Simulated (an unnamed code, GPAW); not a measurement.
# pentane-1,5-dithiol between two Pt chains: relaxation, then transmission at several levels, part 2 of 4

How well does pentane-1,5-dithiol between two Pt chains conduct once its atoms have relaxed, and how much do cheaper levels lose?

GPAW 26.7.0 and the unnamed code; unnamed-code plane waves; relaxation of the junction with the lead ends held; PAW set soft_1 (the session's first sound run).

So far. Step 2 (Relaxation): The relaxation lowered the energy of the cell by 2.26 eV.

### 3. Plane waves, PBE

Plane waves give the reference curve, free of the bias of atom-centred orbitals.

This step: unnamed-code plane waves; Landauer transmission by layers, zero bias; PAW set soft_1 (unnamed code).

The input, input.yaml:

```yaml
crystal:
  lattice:
    - [11.9774538301, 0.0, 0.0]
    - [0.0, 12.4316145545, 0.0]
    - [0.0, 0.0, 44.4410347552]
  atoms:
    - { symbol: Pt, position: [0.5, 0.5, 0.0270020715] }
    - { symbol: Pt, position: [0.5, 0.5, 0.0810062146] }
    - { symbol: Pt, position: [0.5, 0.5, 0.1350103577] }
    - { symbol: Pt, position: [0.5, 0.5, 0.1890145008] }
    - { symbol: Pt, position: [0.5, 0.5, 0.2430186439] }
    - { symbol: Pt, position: [0.5, 0.5, 0.297022787] }
    - { symbol: Pt, position: [0.6220940311, 0.3995264272, 0.3283419648] }
    - { symbol: Pt, position: [0.5661104215, 0.2994178478, 0.3714971844] }
    - { symbol: S, position: [0.6566633371, 0.2428143439, 0.4098060165] }
    - { symbol: H, position: [0.5633273968, 0.3846191218, 0.4382884943] }
    - { symbol: H, position: [0.7104865968, 0.3823591233, 0.4444602452] }
    - { symbol: C, position: [0.6352184411, 0.3322106485, 0.4424298815] }
    - { symbol: C, position: [0.6183524377, 0.2621825677, 0.4704134751] }
    - { symbol: H, position: [0.5423943186, 0.2134260453, 0.4674465562] }
    - { symbol: H, position: [0.6881765286, 0.204923156, 0.4724855854] }
    - { symbol: H, position: [0.5418486337, 0.3884745497, 0.4970388932] }
    - { symbol: C, position: [0.6087857551, 0.3282455919, 0.4994694076] }
    - { symbol: H, position: [0.6866380017, 0.3735437635, 0.5032489812] }
    - { symbol: H, position: [0.6505957883, 0.1956366153, 0.5291461205] }
    - { symbol: H, position: [0.5062647301, 0.2115158163, 0.5226368144] }
    - { symbol: C, position: [0.5841658871, 0.2563163421, 0.5267322995] }
    - { symbol: C, position: [0.5732614066, 0.319817663, 0.5560886011] }
    - { symbol: H, position: [0.652264708, 0.3590822875, 0.5622283388] }
    - { symbol: H, position: [0.5080536888, 0.3814924525, 0.5546247117] }
    - { symbol: S, position: [0.5379456764, 0.2245020983, 0.5864323881] }
    - { symbol: Pt, position: [0.4741634836, 0.3082283269, 0.6247844809] }
    - { symbol: Pt, position: [0.5625205482, 0.3610248747, 0.6705193278] }
    - { symbol: Pt, position: [0.5, 0.5, 0.702977213] }
    - { symbol: Pt, position: [0.5, 0.5, 0.7569813561] }
    - { symbol: Pt, position: [0.5, 0.5, 0.8109854992] }
    - { symbol: Pt, position: [0.5, 0.5, 0.8649896423] }
    - { symbol: Pt, position: [0.5, 0.5, 0.9189937854] }
    - { symbol: Pt, position: [0.5, 0.5, 0.9729979285] }
kpoints:
  mp_grid: { grid: [1, 1, 2] }
hamiltonian:
  xc: pbe
  pseudopotentials: { kind: paw, paw: { folder: soft_1 } }
scf:
  occupations: { method: fermi_dirac, width: 0.1 }
output:
  transmission:
    leads: [[0, 1]]
    e_range: [-2, 2]
    de: 0.025
    kmesh: [1, 1]
    reduced_basis: true
  write_potential: true
  write_density: true
  volumetric_format: npy
  elf: true
```

Command:

```bash
$ dft run input.yaml --threads 4 --pin off --max-ram 8192MiB --backend cpu --events-out ev --progress --plain --runs-dir out
```

Numbers of over 12 decimals in the logs are rounded to 6 here.

The log of the run:

```text
Engine: dft, aarch64-unknown-linux-gnu
Pseudopotentials: kind: paw
Pseudopotential: Pt, paw, valence charge 18, recommended cutoff 420 eV (normal), soft_1/Pt.paw
Pseudopotential: S, paw, valence charge 6, recommended cutoff 420 eV (normal), soft_1/S.paw
Pseudopotential: H, paw, valence charge 1, recommended cutoff 420 eV (normal), soft_1/H.paw
Pseudopotential: C, paw, valence charge 4, recommended cutoff 420 eV (normal), soft_1/C.paw
Functional definition: PBE
  parameter kappa = 0.804
  parameter beta = 0.066725
  exchange = pbe_x(kappa = kappa, mu = beta*pi^2/3)
  correlation = pbe_c(beta = beta)
Crystal: 33 atoms, lattice volume = 6617.230 Å³
Basis set: ecut = 420 eV, 129229 PW (Γ)
Bands: 198, of which v1, the nominal top of the filled ones, is band 165 counted from 1 (164 counted from 0)
Symmetry: 1 space group operations
Space group: P1 (ITA 1), of the structure as read, at distance tolerance 1.9e-4 Å
k-points: 2
Non-local potential: Pt, projectors of the file, l = 0: 3, l = 1: 2, l = 2: 2, l = 3: 1
Non-local potential: S, projectors of the file, l = 0: 2, l = 1: 2, l = 2: 1
Non-local potential: H, projectors of the file, l = 0: 2, l = 1: 1
Non-local potential: C, projectors of the file, l = 0: 2, l = 1: 2, l = 2: 1
PAW form: soft (Blöchl's): semilocal exchange-correlation on the pseudo side does not see the compensation charge
PAW one-centre angular grid: Pt, 590 points (default); XC on 64 Gauss nodes
PAW one-centre angular grid: S, 110 points (default); XC on 64 Gauss nodes
PAW one-centre angular grid: H, 110 points (default); XC on 64 Gauss nodes
PAW one-centre angular grid: C, 110 points (default); XC on 64 Gauss nodes
Initial density: superposition of atomic densities (neutral atoms: chi_scale 0, normalization atom)
Initial wavefunctions: pseudopotential atomic-orbital guess
Functional: x = pbe(κ = 0.804, μ = 0.219515), c = pbe(β = 0.066725)
SCF iter   1: F=—  HF=-203589.634714 eV  |F-HF|=—  |Δ(HF+E_count)|=         —  Δρ=2.55e-2  dr2=5.08e1  ethr=3.10e-3  ⟨swp⟩=8.5  Hψ=1675  notcnv=0  defer=7
preconditioner: auto → LDOS  [metal: Δε(μ)=0.026 eV  Ē_g=5.645 eV  σ=0.100 eV  W_gap=0.06  n_scr=510 (ndim 8)  ℏωp=6.4 eV  f_vac=0.834  D(μ)=29.87/eV (n_scr^D=84)  β→1.0]
SCF iter   2: F=—  HF=-203586.708398 eV  |F-HF|=—  |Δ(HF+E_count)|=    2.93e0  Δρ=2.28e-2  dr2=8.54e1  ethr=3.10e-3  ⟨swp⟩=5.5  Hψ=1088  notcnv=0  defer=16
SCF iter   3: F=—  HF=-203575.946818 eV  |F-HF|=—  |Δ(HF+E_count)|=    1.08e1  Δρ=3.59e-3  dr2=2.17e0  ethr=3.10e-3  ⟨swp⟩=3.5  Hψ=944  notcnv=0  defer=19
SCF iter   4: F=—  HF=-203575.800434 eV  |F-HF|=—  |Δ(HF+E_count)|=   1.46e-1  Δρ=1.87e-3  dr2=5.16e-1  ethr=6.58e-4  ⟨swp⟩=2.0  Hψ=477  notcnv=0  defer=19
[...]
SCF iter   8: F=—  HF=-203575.703772 eV  |F-HF|=—  |Δ(HF+E_count)|=   3.26e-6  Δρ=1.00e-4  dr2=1.95e-3  ethr=1.92e-6  ⟨swp⟩=2.0  Hψ=430  notcnv=0  defer=22
SCF iter   9: F=—  HF=-203575.703914 eV  |F-HF|=—  |Δ(HF+E_count)|=   1.42e-4  Δρ=5.41e-5  dr2=3.80e-4  ethr=5.91e-7  ⟨swp⟩=2.0  Hψ=436  notcnv=0  defer=22
SCF iter  10: F=—  HF=-203575.703971 eV  |F-HF|=—  |Δ(HF+E_count)|=   5.65e-5  Δρ=2.95e-5  dr2=1.46e-4  ethr=1.15e-7  ⟨swp⟩=2.0  Hψ=457  notcnv=0  defer=22
SCF iter  11: F=—  HF=-203575.704084 eV  |F-HF|=—  |Δ(HF+E_count)|=   1.14e-4  Δρ=1.23e-5  dr2=2.01e-5  ethr=4.42e-8  ⟨swp⟩=2.0  Hψ=561  notcnv=0  defer=22
SCF iter  12: F=—  HF=-203575.705038 eV  |F-HF|=—  |Δ(HF+E_count)|=   9.54e-4  Δρ=5.66e-6  dr2=4.79e-6  ethr=6.08e-9  ⟨swp⟩=2.0  Hψ=583  notcnv=0  defer=22
SCF iter  13: F=—  HF=-203575.705044 eV  |F-HF|=—  |Δ(HF+E_count)|=   5.99e-6  Δρ=2.80e-6  dr2=1.30e-6  ethr=1.45e-9  ⟨swp⟩=2.0  Hψ=492  notcnv=0  defer=22
SCF iter  14: F=—  HF=-203575.705046 eV  |F-HF|=—  |Δ(HF+E_count)|=   1.94e-6  Δρ=1.29e-6  dr2=2.51e-7  ethr=3.94e-10  ⟨swp⟩=2.0  Hψ=468  notcnv=0  defer=22
SCF iter  15: F=-203575.705047 eV  HF=-203575.705046 eV  |F-HF|=1.98e-7  |Δ(HF+E_count)|=   1.34e-7  Δρ=6.05e-7  dr2=5.64e-8  ethr=3.03e-11  ⟨swp⟩=20.0  Hψ=1522  notcnv=0
SCF 1 converged in 15 iterations: F = -203575.705047 eV  dr2 = 5.64e-8
[...]
WARN: The input density's exchange-correlation potential varies sharply where the density is thin. Do not read a vacuum level from v_tot or v_xc, or from such a field of the output density. On a cell that repeats whose density bears no net charge and no dipole along the vacuum's axis use v_es (v_loc + v_h of the components); under efield.dipole_correction with no amplitude use v_es + v_field, which holds any external [...]
SCF converged after 15 iterations
the last check of whether an eigenvalue changes by more than its tolerance under the output density was not made (no_room)
Free energy (F): -203575.705047 eV
Harris-Foulkes:  -203575.705046 eV  (|F-HF|=1.98e-7)
Internal energy: -203574.623718 eV  (E = F + TS)
E sigma→0 (E₀):  -203575.164383 eV
Entropy (-TS):   -1.081328 eV (-32.768 meV/atom)
Fermi energy:    -4.490621 eV
--- Per-component energies (eV) ---
  E_band       = -10156.827084
  E_kinetic    = 10327.084735
  E_local      = -122271.122706  (includes V_loc(G=0)·N_el)
  E_nonlocal   = 3474.475533
  E_hartree    = 54173.809234
  E_xc         = -4173.017873
  E_vxc        = -4843.743923  (∫ρ·V_xc dr)
  E_paw        = -153485.223157  (= ΣΔE_a)
  E_vpaw       = -5191.157731  (= ΣTr[D̂ρ^β])
  E_aug_tail   = 0.006941  (compensation charges beyond the density's cutoff)
  E_ewald      = 8379.363575
  E_smearing   = -1.081328  (= −TS)
  E_closure    = -0.000000  (closes the sum)
  Σ components = -203575.705047   (vs F -203575.705047, Δ=0.00e0)
--- Band table (eV) ---
  k-point 0: bands = [... 161 lower, -4.7101, -4.6487, -4.6189, -4.4876, -4.4264, -4.4223, -4.4025, -4.2665, ... 29 higher]
  k-point 1: bands = [... 161 lower, -4.7110, -4.6439, -4.6192, -4.4879, -4.4260, -4.4226, -4.4029, -4.2692, ... 29 higher]
Error: transmission: the layers need 6.45 GiB and 6.16 GiB are left: raise the memory limit; a lower cutoff, a narrower range of energies or a smaller cross-section takes less, and so, most of all in a narrow cell, do fewer energies or wavevectors
```

Elapsed: 5.7 min, on 4 threads of Arm Neoverse V1, shared host; peak memory 6.8 GiB.

Reading the cycles: dr2 is the Hartree energy of the density residual (eV), the measure of convergence; HF is the Harris–Foulkes estimate of the energy, which meets the free energy F at convergence.

The run ended with an error after its SCF cycle had converged; no result of it is taken.

The program's message: “Error: transmission: the layers need 6.45 GiB and 6.16 GiB are left: raise the memory limit; a lower cutoff, a narrower range of energies or a smaller cross-section takes less, and so, most of all in …”

### 4. GPAW, dzp

Localised orbitals split the wire into layers that couple to their neighbours alone, which is what the Green's function method needs; double zeta with polarisation is the usual level for numbers.

This step: GPAW LCAO, PAW setups; Landauer transmission from Green's functions with principal layers (ASE), zero bias (GPAW 26.7.0).

The input, run.py:

```python
import json
import numpy as np
from ase import Atoms
from ase.transport.calculators import TransportCalculator
from gpaw import GPAW, FermiDirac
from gpaw.lcao.tools import get_lcao_hamiltonian
from scipy.linalg import eigh

# The junction with lead layers at both ends, along the third cell vector
device = Atoms(
    ['Pt', 'Pt', 'Pt', 'Pt', 'Pt', 'Pt', 'Pt', 'Pt', 'S', 'H', 'H', 'C', 'C', 'H', 'H', 'H', 'C', 'H', 'H', 'H', 'C', 'C', 'H', 'H', 'S', 'Pt', 'Pt', 'Pt', 'Pt', 'Pt', 'Pt', 'Pt', 'Pt'],
    positions=[
        [5.98873, 6.21581, 1.20000],
        [5.98873, 6.21581, 3.60000],
        [5.98873, 6.21581, 6.00000],
        [5.98873, 6.21581, 8.40000],
        [5.98873, 6.21581, 10.80000],
        [5.98873, 6.21581, 13.20000],
        [7.45110, 4.96676, 14.59186],
        [6.78056, 3.72225, 16.50972],
        [7.86515, 3.01857, 18.21220],
        [6.74723, 4.78144, 19.47799],
        [8.50982, 4.75334, 19.75227],
        [7.60830, 4.12991, 19.66204],
        [7.40629, 3.25935, 20.90566],
        [6.49650, 2.65323, 20.77381],
        [8.24260, 2.54753, 20.99775],
        [6.48997, 4.82937, 22.08892],
        [7.29170, 4.08062, 22.19694],
        [8.22417, 4.64375, 22.36491],
        [7.79248, 2.43208, 23.51580],
        [6.06376, 2.62948, 23.22652],
        [6.99682, 3.18643, 23.40853],
        [6.86621, 3.97585, 24.71315],
        [7.81247, 4.46397, 24.98601],
        [6.08519, 4.74257, 24.64810],
        [6.44322, 2.79092, 26.06166],
        [5.67927, 3.83178, 27.76607],
        [6.73756, 4.48812, 29.79857],
        [5.98873, 6.21581, 31.24103],
        [5.98873, 6.21581, 33.64103],
        [5.98873, 6.21581, 36.04103],
        [5.98873, 6.21581, 38.44103],
        [5.98873, 6.21581, 40.84103],
        [5.98873, 6.21581, 43.24103]],
    cell=[[11.97745, 0.0, 0.0], [0.0, 12.43161, 0.0], [0.0, 0.0, 44.44103]],
    pbc=True)

# One principal layer of the lead: the first 5 atoms of the device
lead = Atoms(
    ['Pt', 'Pt', 'Pt', 'Pt', 'Pt'],
    positions=[
        [5.98873, 6.21581, 1.20000],
        [5.98873, 6.21581, 3.60000],
        [5.98873, 6.21581, 6.00000],
        [5.98873, 6.21581, 8.40000],
        [5.98873, 6.21581, 10.80000]],
    cell=[[11.97745, 0.0, 0.0], [0.0, 12.43161, 0.0], [0.0, 0.0, 12.0]],
    pbc=True)

settings = dict(mode='lcao', basis='dzp', xc='PBE', h=0.2,
                occupations=FermiDirac(0.1), maxiter=250,
                mixer=dict(beta=0.1, nmaxold=8, weight=100.0),
                convergence=dict(density=0.0001))
energies = np.arange(-2, 2 + 1e-9, 0.025)
eta = 0.0001
n1, n2 = 1, 1
# k and -k transmit alike, so half of the mesh across the current serves
mesh = [(i, j) for i in range(n1) for j in range(n2) if (i, j) <= (-i % n1, -j % n2)]
weights = np.array([1 if (i, j) == (-i % n1, -j % n2) else 2 for i, j in mesh]) / (n1 * n2)

# [... helper functions left out ...]
fermi_lead = ground_state(lead, (1, 1, 10), 'lead.txt')
fermi_device = ground_state(device, (1, 1, 2), 'device.txt')
# [... loop over the mesh left out, but for ...]
        # Shift the lead onto the potential of the device's first layer
        shift = ((H[:, 0, 0] - H0[:, 0, 0]) / S0[0, 0]).real.mean()
# [...]
kT = 8.617333e-5 * 300
bias = [0.1, 0.2, 0.5, 1.0, 1.5, 2.0]
# [... integrals and printing left out ...]
```

Command:

```bash
$ OMP_NUM_THREADS=1 OPENBLAS_NUM_THREADS=1 python run.py
```

The log of the run:

```text
basis functions: device 573, principal layer 135
Fermi level: lead -5.1504 eV, device -4.7068 eV; lead shifted by -0.0189 eV
largest coupling past the next layer 8.09e-06 eV, largest misfit of the first layer 0.180 eV
  E-E_F (eV)   T (one spin)  [channel counts left out]
    -2.000    1.6086e-02
    -1.975    1.7403e-02
    -1.950    1.9155e-02
    -1.925    2.1645e-02
    -1.900    2.5279e-02
    -1.875    3.0599e-02
    -1.850    3.8225e-02
    -1.825    4.8554e-02
    -1.800    6.1402e-02
    -1.775    7.7713e-02
    -1.750    1.1028e-01
    -1.725    2.5519e-01
    -1.700    5.6960e-01
    -1.675    1.1246e-02
    -1.650    9.5693e-04
    -1.625    3.2500e-04
[...]
1.825    1.1761e-03
     1.850    1.0980e-03
     1.875    1.0288e-03
     1.900    9.6746e-04
     1.925    9.1295e-04
     1.950    8.6452e-04
     1.975    8.2147e-04
     2.000    7.8321e-04
conductance at 300 K: 0.0054813 G0 a cell; thermopower 19.07 uV/K
current from the zero-bias T(E) at 0.1 V: 0.043129 uA
current from the zero-bias T(E) at 0.2 V: 0.088751 uA
current from the zero-bias T(E) at 0.5 V: 0.21236 uA
current from the zero-bias T(E) at 1.0 V: 0.64276 uA
current from the zero-bias T(E) at 1.5 V: 1.0508 uA
current from the zero-bias T(E) at 2.0 V: 1.3959 uA
```

Numbers from this step:

- conductance: 0.005481 G₀
- thermopower: 19.07 μV/K
- largest coupling past the next principal layer: 8.09e-6 eV
- largest misfit of the first principal layer: 0.1799 eV
- shift that aligns the lead: -0.01886 eV
- basis functions of the junction: 573
- basis functions of a principal layer: 135
- transmission at the Fermi level (one spin): 0.005161

One spin. Table of transmission, zone mean by energy, zero at the Fermi level:

```
energy (eV)  transmission, zone mean
     -2.000                   0.0161
     -1.900                   0.0253
     -1.800                   0.0614
     -1.700                    0.570
     -1.600                   2.6e-4
     -1.500                  0.00357
     -1.400                  0.00458
     -1.300                   0.0213
     -1.200                    0.139
     -1.150                    0.151
     -1.100                    0.119
     -1.000                   0.0228
     -0.900                  0.00968
     -0.800                   0.0102
     -0.700                   0.0136
     -0.600                   0.0205
     -0.500                   0.0268
     -0.400                   0.0187
     -0.300                  0.00900
     -0.200                  0.00244
     -0.100                  0.00806
      0.000                  0.00516
      0.100                  0.00496
      0.200                  0.00645
      0.300                  0.00635
      0.400                  0.00554
      0.500                  0.00357
      0.600                  0.00233
      0.700                  0.00109
      0.800                  0.00217
      0.900                  0.00446
      1.000                  0.00813
      1.100                   0.0118
      1.200                   0.0124
      1.300                  0.00967
      1.400                  0.00636
      1.500                  0.00400
      1.600                  0.00258
      1.700                  0.00175
      1.800                  0.00126
      1.900                   9.7e-4
      2.000                   7.8e-4
```

Not self-consistent under bias; the bias window is split evenly. The current through one cell, from the zero-bias transmission by bias:

```
bias (V)  current through one cell, from the zero-bias transmission (μA)
   0.100                                                          0.0431
   0.200                                                          0.0888
   0.500                                                           0.212
   1.000                                                           0.643
   1.500                                                            1.05
   2.000                                                            1.40
```

Table of transmission of the three most open eigenchannels by energy, zero at the Fermi level:

```
energy (eV)  channel 1  channel 2  channel 3
     -2.000     0.0161     5.8e-6     4.1e-9
     -1.900     0.0253     4.5e-7     1.7e-9
     -1.800     0.0614     1.1e-5     7.1e-9
     -1.700      0.570     3.2e-5     2.4e-8
     -1.600     2.6e-4     3.0e-6     1.1e-7
     -1.500    0.00356     1.0e-5     2.6e-7
     -1.400    0.00457     1.3e-5     1.0e-7
     -1.300     0.0213     2.2e-5     1.4e-7
     -1.200      0.139     1.5e-5     3.3e-6
     -1.100      0.119     1.2e-5     9.6e-6
     -1.000     0.0228     4.3e-5     1.1e-5
     -0.900    0.00963     3.1e-5     1.2e-5
     -0.800     0.0102     3.4e-5     8.3e-6
     -0.700     0.0136     5.5e-5     5.5e-6
     -0.600     0.0204     8.6e-5     4.9e-6
     -0.500     0.0267     1.1e-4     3.0e-6
     -0.400     0.0185     2.1e-4     4.7e-7
     -0.300    0.00883     1.7e-4     3.4e-6
     -0.200    0.00237     7.4e-5     2.1e-6
     -0.100    0.00797     8.7e-5     4.4e-7
      0.000    0.00510     6.1e-5     1.3e-7
      0.100    0.00493     2.6e-5     4.1e-8
      0.200    0.00644     7.3e-6     1.3e-8
      0.300    0.00635     1.9e-6    1.3e-10
      0.400    0.00554     5.1e-7    9.6e-12
      0.500    0.00357     1.8e-7          0
      0.600    0.00233     7.2e-8          0
      0.700    0.00109     9.1e-9          0
      0.800    0.00217          0          0
      0.900    0.00446          0          0
      1.000    0.00813          0          0
      1.100     0.0118          0          0
      1.200     0.0124          0          0
      1.300    0.00967          0          0
      1.400    0.00636          0          0
      1.500    0.00400          0          0
      1.600    0.00258          0          0
      1.700    0.00175          0          0
      1.800    0.00126          0          0
      1.900     9.7e-4          0          0
      2.000     7.8e-4          0          0
```

Couplings past the next layer reach 8.1e-6 eV, small enough to drop; the matrix elements of the cell's first layer differ from the bulk lead's by up to 0.18 eV. That layer keeps its own values in the calculation, and only beyond it is the lead taken as perfect. The Fermi levels of lead and junction count from different zeros of potential, one for each periodic cell; with both set to zero, the small remaining shift is what aligns them. Without spin-orbit coupling, which is large for these atoms, channel counts and T are those of the scalar-relativistic bands. By hand: G = 0.005481 × 77.48 μS = 0.425 μS, a resistance of 2355 kΩ; at 0.1 V a linear junction would pass 0.0425 μA, and the integral over the bias window gives 0.0431 μA. Mott's formula, S = -(π²/3)(k_B²T/e) d ln T/dE, has the prefactor 7.33 μV/K·eV at 300 K; T = 0.005762 at -0.025 eV and 0.004803 at 0.025 eV give a slope of -3.64 per eV and S = 26.7 μV/K, beside 19.1 μV/K from the thermal integral, which interpolates the same grid.

[end of part 2 of 4]

[Logs are printed without paths, hosts, clocks, repeated set-up lines and the standing remarks that a program may print on its own settings, such as how far it seeks lower states.]

[Hosts, paths, dates, database ids (printed as entryN), source tags and the programs' standing remarks are cut or masked in the printed files.]
